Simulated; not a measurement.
# Calculated records

### Localised basis functions on generalised stacking fault on (111) (glide set) of a GaP-AlP solid solution (72 atoms)

The cell holds 72 atoms: 18 Al, 36 P and 18 Ga. Its edges and angles: a = 6.683 Å, b = 11.576 Å, c = 19.305 Å, α = 90.0°, β = 81.7°, γ = 90.0°. It derives from GaP and AlP. zinc-blende GaP (a = 5.4569 A), cell with z along [111], 1 x 3 x 2 periods; the third cell vector is tilted by 0.417 of 1/2[11-2] and lengthened by 0.2 A, so the cell holds one fault (glide set); displaced by a Gaussian of 0.01 A; 18 of 36 Ga sites given to Al at random (lattice constant by Vegard's rule between GaP and AlP). The structure's axis is c.

* method: Kohn-Sham DFT, PBE, PAW (set soft_2), plane waves (and 3 further levels or steps)
* program: unnamed code
* settings of one run: cutoff 420 eV, 2×1×1 k-mesh, Gaussian occupations, smearing width 0.025 eV, threads 4, repeats 1×1×1, PAW set soft 2
* cost: 11 runs, 21 min in all on 4 threads of Arm Neoverse V1, shared host (the runs of this entry)
* notes: The geometry was built by rule, was displaced at random and isn’t relaxed at this level: its force components are 1.8 eV/Å r.m.s. The host structure and its lattice constant were typed by rule, without a check against the phase diagram.
* free energy per atom: -1458.3092 eV/atom
* density: 3.209 g/cm³
* pressure: 4.14 GPa
* r.m.s. force component: 1.849 eV/Å
* spacing of highest filled and lowest empty level: 0.7892 eV
* wall time of the 11 DFT runs: 21 min

Against plane waves at 420 eV, the forces differ by 0.36 meV/Å (0.019 %) with support functions medium, and by 0.16 meV/Å in the closest run (support functions high). At 72 atoms the fastest of the runs at a preset level, support functions low, takes roughly 1.5 times the time of plane waves (whose run also made extra analyses, so the like-for-like ratio is larger), in 12 SCF cycles against 9.

[Hosts, paths, dates, database ids (printed as entryN), source tags and the programs' standing remarks are cut or masked in the printed files.]
